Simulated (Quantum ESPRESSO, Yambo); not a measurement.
# BP (honeycomb monolayer): Bethe-Salpeter spectra with Yambo, part 2 of 2

Wanted: excitons and ε₂ of BP (honeycomb monolayer), with cost.

Quantum ESPRESSO 7.5 and Yambo 5.3.0; PBE and many-body steps on it, plane waves. Known limits of the many-body steps: not at the basis limit; bindings not settled in the k mesh.

So far. Step 13 (Empty states on the mesh, 12×12×1 mesh, 33 bands): On this mesh the gap is 0.899 eV. Step 15 (k mesh (12×12×1)): The lowest state lies at 1.204 eV, 0.719 eV under the direct gap.

**16. Empty states on the mesh, 18×18×1 mesh, 33 bands**

This step: Quantum ESPRESSO 7.5; DFT, PBE, plane waves, norm-conserving pseudopotentials.

pw.in reads:

```
&control
  calculation = 'nscf'
  prefix = 'x'
  outdir = 'o'
  pseudo_dir = 'pseudo'
/
&system
  ibrav = 0
  nat = 2
  ntyp = 2
  ecutwfc = 68.0
  nbnd = 33
  force_symmorphic = .true.
/
&electrons
  conv_thr = 1e-9
  electron_maxstep = 80
  diago_full_acc = .true.
  diago_thr_init = 5e-6
/
ATOMIC_SPECIES
  B 10.81 B.upf
  P 30.974 P.upf
CELL_PARAMETERS angstrom
  3.2130031113 0.0000000002 0.0000000000
  -1.6065015558 2.7825423167 0.0000000000
  0.0000000000 0.0000000000 14.0000000000
ATOMIC_POSITIONS crystal
  B 0.3333333333 0.6666666667 0.5000000000
  P 0.6666666667 0.3333333333 0.5000000000
K_POINTS automatic
  18 18 1 0 0 0
```

Run with:

```
$ OMP_NUM_THREADS=1 mpirun -n 4 pw.x -nk 4 -in pw.in > pw.out
```

It took 19 s on 4 MPI ranks of Arm Neoverse V1, shared host; peak memory 0.38 GiB; 74 s of CPU time.

This step gave:

* gap: 0.8986 eV
* k of the valence top: 0.3333, 0.3333, 0
* k of the conduction bottom: 0.3333, 0.3333, 0
* least direct gap: 0.8986 eV
* k points computed: 37
* lowest point of the top converged band, above the valence top: 21.43 eV

On this mesh the gap is 0.899 eV.

**17. Conversion and set-up**

This step: Yambo 5.3.0; conversion and set-up on PBE, plane waves, norm-conserving pseudopotentials.

Run with:

```
$ (cd o/x.save; p2y > p2y.log; mv SAVE ../..); yambo > setup.log
```

**18. k mesh (18×18×1)**

This step: Bethe-Salpeter equation on PBE with a scissors shift, plane waves, norm-conserving pseudopotentials.

bse11.in reads:

```
optics
bss
bse
em1s
dipoles
rim_cut
rim_w
RandQpts= 3000000
RandGvec= 100 RL
CUTGeo= "slab z"
RandGvecW= 9 RL
Chimod= "HARTREE"
BSKmod= "SEX"
BSEmod= "resonant"
BSSmod= "d"
BSENGexx= 30 Ry
BSENGBlk= 4 Ry
% BSEQptR
 1 | 1 |
%
% BSEBands
 3 | 7 |
%
% BEnRange
 0 | 5 | eV
%
% BDmRange
 0.1 | 0.1 | eV
%
BEnSteps= 101
% BLongDir
 1 | 0 | 0 |
%
% BndsRnXs
 1 | 33 |
%
NGsBlkXs= 4 Ry
% LongDrXs
 1 | 1 | 0 |
%
% KfnQP_E
 1.024 | 1.0 | 1.0 |
%
WRbsWF
```

Run with:

```
$ OMP_NUM_THREADS=1 mpirun -n 4 yambo -F bse11.in -J bse11 -C bse11 > bse11.log
```

This step gave:

```yaml
transitions_in_the_window: 1944
direct_gap_of_the_transition_levels: 1.923 eV
lowest_state: 1.342 eV
first_strong_exciton_over_a_fiftieth_of_the_strongest_listed: 1.342 eV
binding_of_the_lowest_state_below_the_direct_gap: 0.5807 eV
```

The lowest state lies at 1.342 eV, 0.581 eV under the direct gap.

The Im polarisability of the sheet has structure finer than the step of the table below, so its rows give means over 0.2 eV, whole bins alone (the curve runs from 0 to 5 eV). Peaks (eV: height): BSE 1.35: 19.9, 1.75: 17.2, 2.20: 10.8, 2.60: 20.0; no electron-hole interaction 1.90: 9.14, 2.45: 16.0, 2.75: 9.19, 3.35: 17.6.

Sheet polarisability (bohr); field along x; broadening 0.1 eV; transition window only. Limits: finite bands, cutoff and mesh; exciton not shown settled in the k mesh. Table of Im polarisability of the sheet by photon energy; means over each step:

```csv
photon energy (eV),BSE,no electron-hole interaction
0.2,0.290,0.114
0.4,0.394,0.135
0.6,0.575,0.165
0.8,0.956,0.207
1.0,2.06,0.271
1.2,8.19,0.380
1.4,14.6,0.601
1.6,8.50,1.23
1.8,14.1,4.70
2.0,7.01,6.70
2.2,9.17,4.43
2.4,8.22,12.8
2.6,16.4,7.93
2.8,6.77,7.10
3.0,3.51,3.74
3.2,1.91,9.56
3.4,1.88,14.1
3.6,1.39,9.65
3.8,0.999,6.03
4.0,0.817,5.23
4.2,0.727,3.75
4.4,0.425,2.44
4.6,0.566,2.35
4.8,0.561,1.47
```

The window of bands is narrower than in the first exciton run, so this row is not like for like with it.

**19. The runs together**

```csv
run,mesh,transitions,broadening (eV),direct gap (eV),lowest state (eV),binding (eV),tallest peak (eV),height
excitons,9×9×1,729,0.1,1.923,1.112,0.811,1.10,40.2
levels from G0W0,9×9×1,486,0.1,1.922,1.112,0.811,1.10,40.2
triplet (no exchange term),9×9×1,486,0.1,1.923,1.093,0.829,-,-
beyond Tamm-Dancoff,9×9×1,486,0.1,1.923,1.111,0.812,1.10,38.9
finite momentum (q 2),9×9×1,486,0.1,-,1.757,-,4.25,5.19
finite momentum (q 3),9×9×1,486,0.1,-,2.360,-,4.85,2.10
RPA with local fields (no direct term),9×9×1,729,0.1,1.923,-,-,3.40,33.7
k mesh (12×12×1),12×12×1,864,0.1,1.923,1.204,0.719,1.20,26.8
k mesh (18×18×1),18×18×1,1944,0.1,1.923,1.342,0.581,2.60,20.0
```

**20. Summary of results**

```
excitons                               : lowest state 1.112 eV (not settled in the k mesh)
levels from G0W0                       : lowest state 1.112 eV (not settled in the k mesh)
triplet (no exchange term)             : lowest state 1.093 eV (not settled in the k mesh)
beyond Tamm-Dancoff                    : lowest state 1.111 eV (not settled in the k mesh)
finite momentum (q 2)                  : lowest state 1.757 eV (not settled in the k mesh)
finite momentum (q 3)                  : lowest state 2.360 eV (not settled in the k mesh)
RPA with local fields (no direct term) : tallest peak 3.4 eV
k mesh (12×12×1)                       : lowest state 1.204 eV (not settled in the k mesh)
k mesh (18×18×1)                       : lowest state 1.342 eV (not settled in the k mesh)
```

What this shows: On the 9×9×1 mesh the lowest exciton lies at 1.112 eV, 0.811 eV below the direct gap. The binding falls with the mesh: 0.72 eV on 12×12×1 and 0.58 eV on 18×18×1. A line in one over the number of k points through the two densest ends at 0.47 eV, a rough limit. Levels from G0W0, against «excitons (9×9×1)»: the lowest state stays within 0.01 eV (keys changed: BSEBands, BEnRange, BEnSteps, KfnQP_E and the band window). Triplet (no exchange term), against «excitons (9×9×1)»: the lowest state moves by −0.019 eV (keys changed: BSEBands, BSENGexx, BEnRange, BEnSteps and the band window). Triplets are dark. Beyond Tamm-Dancoff, against «excitons (9×9×1)»: the lowest state stays within 0.01 eV (keys changed: BSEBands, BSEmod, BEnRange, BEnSteps and the band window). Finite momentum (q 2), against «excitons (9×9×1)»: the lowest state moves by +0.645 eV (keys changed: BSEBands, BSEQptR, BEnRange, BEnSteps and the band window). Finite momentum (q 3), against «excitons (9×9×1)»: the lowest state moves by +1.249 eV (keys changed: BSEBands, BSEQptR, BEnRange, BEnSteps and the band window). RPA with local fields (no direct term), against «excitons (9×9×1)»: the tallest peak goes from 1.10 eV to 3.40 eV (keys changed: BSKmod, BSSmod and BSHayTrs). k mesh (12×12×1), against «excitons (9×9×1)»: the lowest state moves by +0.092 eV (keys changed: BndsRnXs, NGsBlkXs, BSEBands, BSENGBlk, BEnRange, BEnSteps, the mesh and the band window). k mesh (18×18×1), against «k mesh (12×12×1)»: the lowest state moves by +0.138 eV (keys changed: BEnRange, BEnSteps and the mesh). A rigid shift treats all transitions alike. In the G0W0 table the openings from the upper filled bands to the empty bands at the same k run from +0.58 to +1.53 eV (median +1.17), where the shift is +1.02 eV, so peaks stand off by such differences. Lines within a few meV of each other can be one level split by numerical noise, or distinct levels. Screening is static and electronic alone, and only transitions inside the band window count.

[Paths, hosts, dates, memory and timing lines, banners, echoed tables and standing remarks are left out of the program output.]

[Logs are printed without paths, hosts, clocks, repeated set-up lines and the standing remarks that a program may print on its own settings, such as how far it seeks lower states.]

[Runs of the session that timed out or met a known fault of the program may be left out.]

[Hosts, paths, dates, database ids (printed as entryN), source tags and the programs' standing remarks are cut or masked in the printed files.]
